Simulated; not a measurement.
# Gaps and forces of diamond-structure Si, size series (216 atoms) up the ladder of functionals, part 3 of 3

Wanted: a ladder of functionals for diamond-structure Si, size series (216 atoms) at one geometry.

Kohn-Sham DFT, PBE, PAW (set soft_2), plane waves.

The cell: 216 Si. Only the Γ point is sampled, in a cell whose shortest periodic width is 16 Å.

So far. Step 9 (A changed input): The fault in the input: a grid far too coarse (support_functions.accuracy = "medium" and support_functions.spacing = 0.6). The fix is to leave the spacing at the level's default. Step 10 (Another setting: scf.occupations.method = "tetrahedron" …): The program set the tetrahedra aside and kept another filling, so they aren't tested. Forces differ from the reference by 18 meV/Å r.m.s., 2.2 % of their size.

## (12) The reference in detail (continued)

Electrostatic potential energy in the ac plane at fractional y = 0.001, with atoms of Si within 0.2 Å of it. With pseudopotentials it is smooth inside the atoms' cores, unlike the true potential.

Values in eV, 13 rows by 16 columns, each cell a mean:
```
-14   7   9   8   3 -14   4   9   9   6 -10  -3   8   9   8  -7
  9   6 -16  -6   8   9   8  -5 -17   6   9   9   2 -22   0   9
  9   6 -22  -9   8   9   8  -7 -23   5   9   9   2 -24  -1   9
-10   6   8   8   1 -17   3   8   8   6 -10  -2   7   8   8  -1
-30   5   9   9  -2 -28   1   9   9   5 -29 -11   9   9   8 -12
  8   7  -6   0   7   8   8   2   0   8   8   8   6  -2   5   7
  9   6 -31 -15   8   9   8 -20 -31   6   9   9  -2 -41  -4   9
  4   7   7   7   6   3   6   5   5   7   3   5   7   4   6   6
-36   5   9   9  -6 -41  -2   9   9   6 -31 -20   8   9   9 -16
  1   7   7   7   5   0   7   8   7   6   3   4   6   6   8   4
  9   6 -32 -15   8   9   8 -14 -29   5   9   9  -3 -39  -2   9
  8   6  -6   0   7   7   7  -1  -7   6   7   8   4  -6   5   8
-21   7   9   9  -2 -32  -1   9   9   5 -26 -13   8   9   8 -12
```
Columns run along a (16.3 Å; values clipped at the 3rd and 97th percentile), rows up along c (16.3 Å). Atoms in or near the plane, at fractional coordinates: Si at (0.00, 0.00), Si at (0.17, 0.16), Si at (0.00, 0.33), Si at (0.17, 0.51), Si at (0.00, 0.67), Si at (0.16, 0.83), Si at (0.33, 0.00), Si at (0.50, 0.16), Si at (0.33, 0.33), Si at (0.50, 0.50), Si at (0.33, 0.67), Si at (0.50, 0.83), Si at (0.67, 0.00), Si at (0.83, 0.17) and more.

Valence density in the ac plane at fractional y = 0.001, with atoms of Si within 0.2 Å of it. It is the smooth field of the valence electrons, not physical close to the nuclei.

Ten even steps from '0' (0.02 e/Å³) to '9' (0.40 e/Å³), each cell a mean:
```
57963100001248976884210000135997797421000013797
55543222233344555543322223334555554333322233455
11123578887532111112457788753211112357888863211
00014884379631000002488437952100001369723884100
00024797688531000012479768952100001359967974210
22233456554433333333345555543332233345555543332
77753211111247987875321111235887876422111123578
24873100000249832795210000136962497420000013696
67973100001247977874210000125876797321000113698
55543333333344554443333222223455544322222333455
11124687788642111113478776532111111246777764211
00014884269631000012597348742000001258734984200
00023687688521000012598569842100001358857974200
22333445444333222233456665543333333345666653322
77753211111246877864321111234687887432111123577
25973100000259833895210000125973489520000013696
57973100001248966884210000135997798421000013587
56543322222345555543222223345555555443332223455
11124677776432111112356788753211112468877753211
00024894369631000002488448952100001379625973100
00124897589631100012599659953100001369867974210
22234556555433333333456666644333333345555543332
77753211111247988975321111235898886421111123578
26963100000248832795210000136972388420000013795
```
Columns run along a (16.3 Å), rows up along c (16.3 Å). Atoms in or near the plane, at fractional coordinates: Si at (0.00, 0.00), Si at (0.17, 0.16), Si at (0.00, 0.33), Si at (0.17, 0.51), Si at (0.00, 0.67), Si at (0.16, 0.83), Si at (0.33, 0.00), Si at (0.50, 0.16), Si at (0.33, 0.33), Si at (0.50, 0.50), Si at (0.33, 0.67), Si at (0.50, 0.83), Si at (0.67, 0.00), Si at (0.83, 0.17) and more.

Löwdin charges run from +0.02 to +0.05 e, about a mean that is the spilled charge alone. The largest share in the top eV of filled states is Si p (100 % of the projected weight), and in the lowest eV of empty states Si p (68 % of the projected weight).

## (13) Structure statistics

These statistics describe the geometry on which the runs were made.

Density 2.33 g/cm³, 20.02 Å³ an atom.

Pair distribution function in bins of 0.2 Å:

```csv
r (Å),total
2.10,0.05
2.30,4.38
2.50,1.34
2.70,0.00
2.90,0.00
3.10,0.00
3.30,0.00
3.50,0.00
3.70,1.93
3.90,4.48
4.10,0.07
4.30,0.36
4.50,3.96
4.70,0.40
4.90,0.00
5.10,0.00
5.30,0.53
5.50,1.08
5.70,0.15
5.90,2.25
6.10,0.35
6.30,0.00
6.50,1.00
6.70,3.27
6.90,0.64
7.10,1.94
7.30,0.05
7.50,0.22
```

Bonds by pair of elements; cutoffs follow the first minimum of g(r), held within bounds set by covalent radii, and pairs that aren't listed don't count as bonded:

```
pair A-B  cutoff (Å)  bonds  mean length (Å)  spread (Å)  shortest (Å)  B about A  A about B
   Si-Si        2.88    432             2.35        0.07          2.18          4          4
```

How many atoms have how many bonded neighbours:

```csv
element,mean,4
Si,4,216
```

Rings of the network by King's shortest-path rule, up to 12 atoms, one path for each pair of neighbours; H, halogens, alkali and alkaline-earth atoms are left out, and the last column divides by all other atoms, bonded or not:

```
ring size (atoms)  rings  per network atom
                6    431              2.00
```

Counting bonds as in the table, all Si atoms have 4 bonded neighbours. All rings counted have 6 atoms.

Local excerpt of 8 atoms (numbers count through the whole input) about Si130, picked at random; x, y, z are measured from there.

```csv
atom,x,y,z,distance (Å),bonds,Löwdin charge (e),Fx,Fy,Fz (eV/Å)
Si130,0.00,0.00,0.00,0.00,4,0.04,-0.02,0.36,1.01
Si129,-1.34,-1.31,-1.30,2.28,4,0.03,-0.92,-0.19,-0.93
Si135,1.28,1.44,-1.31,2.33,4,0.05,0.33,-0.17,0.51
Si133,1.36,-1.36,1.43,2.40,4,0.04,0.53,1.78,-0.62
Si131,-1.47,1.35,1.34,2.41,4,0.03,0.70,0.45,0.02
Si126,2.64,0.12,-2.61,3.71,4,0.03,-0.08,-0.94,-0.98
Si112,2.71,-2.58,0.05,3.74,4,0.04,-0.23,-1.46,0.07
Si108,0.07,-2.55,2.77,3.77,4,0.04,-2.04,-1.24,-0.40
```

The column of bonds counts only the pairs Si-Si within 2.88 Å; other neighbours, such as metal atoms beside each other in a compound, aren't counted, and periodic images can show an atom twice.

## (14) What came out

| Property | Result |
| --- | --- |
| free energy per atom | -635.7423 eV/atom |
| density | 2.329 g/cm³ |
| pressure | 2.718 GPa |
| r.m.s. force component | 0.8198 eV/Å |
| gap (highest filled to lowest empty level) | 0.4489 eV |
| wall time of the 7 DFT runs | 43 min |

In order of size, the gap is 0.346 eV (PBEsol), 0.354 eV (LDA), 0.449 eV (PBE), 0.626 eV (r2SCAN) and 0.996 eV (HSE06, in support functions). Among the changes of functional, dispersion, potentials or spin set against this reference that can be judged, functional LDA moves the forces most, by 35 meV/Å r.m.s. (4.2 %). Left aside here: functional HSE06, support functions (51 meV/Å). The gap changes by +0.55 eV with HSE06 (besides, the basis becomes support functions).

Between filled and empty levels lie 0.449 eV at Γ alone; the mesh holds the band edges only if they fold onto it, so the gap at this level can be narrower or closed, while semilocal functionals tend to narrow gaps against experiment. Counting bonds as in the table, all Si atoms have 4 bonded neighbours.

Caveats: The geometry was built by rule, was displaced at random and isn't relaxed at this level: its force components are 0.82 eV/Å r.m.s. The pressure of 2.7 GPa belongs to a cell and atoms that aren't relaxed at this level. Charged cells carry a uniform neutralising background, with no correction for images.

Wall times in the study that this comes from, which may hold more runs than are used here (Si, 216 atoms, k-mesh 1×1×1), all on 4 threads of Arm Neoverse V1, shared host:

| run | level | charge | cutoff | wall time |
| --- | --- | --- | --- | --- |
| SCF and DOS | PBE | 0 | 420 eV | 3 min |
| SCF and DOS | r2SCAN | 0 | 500 eV | 6.6 min |
| SCF and DOS | LDA | 0 | 420 eV | 2.5 min |
| SCF and DOS | HSE06, medium-accuracy support functions | 0 | 420 eV | 24 min |
| SCF and DOS | PBEsol | 0 | 420 eV | 2.6 min |
| SCF (altered settings) | PBE, medium-accuracy support functions | 0 | 420 eV | 69 s |
| SCF and DOS | PBE | -1 | 420 eV | 3 min |

[Logs are printed without paths, hosts, clocks, repeated set-up lines and the standing remarks that a program may print on its own settings, such as how far it seeks lower states.]

[Hosts, paths, dates, database ids (printed as entryN), source tags and the programs' standing remarks are cut or masked in the printed files.]
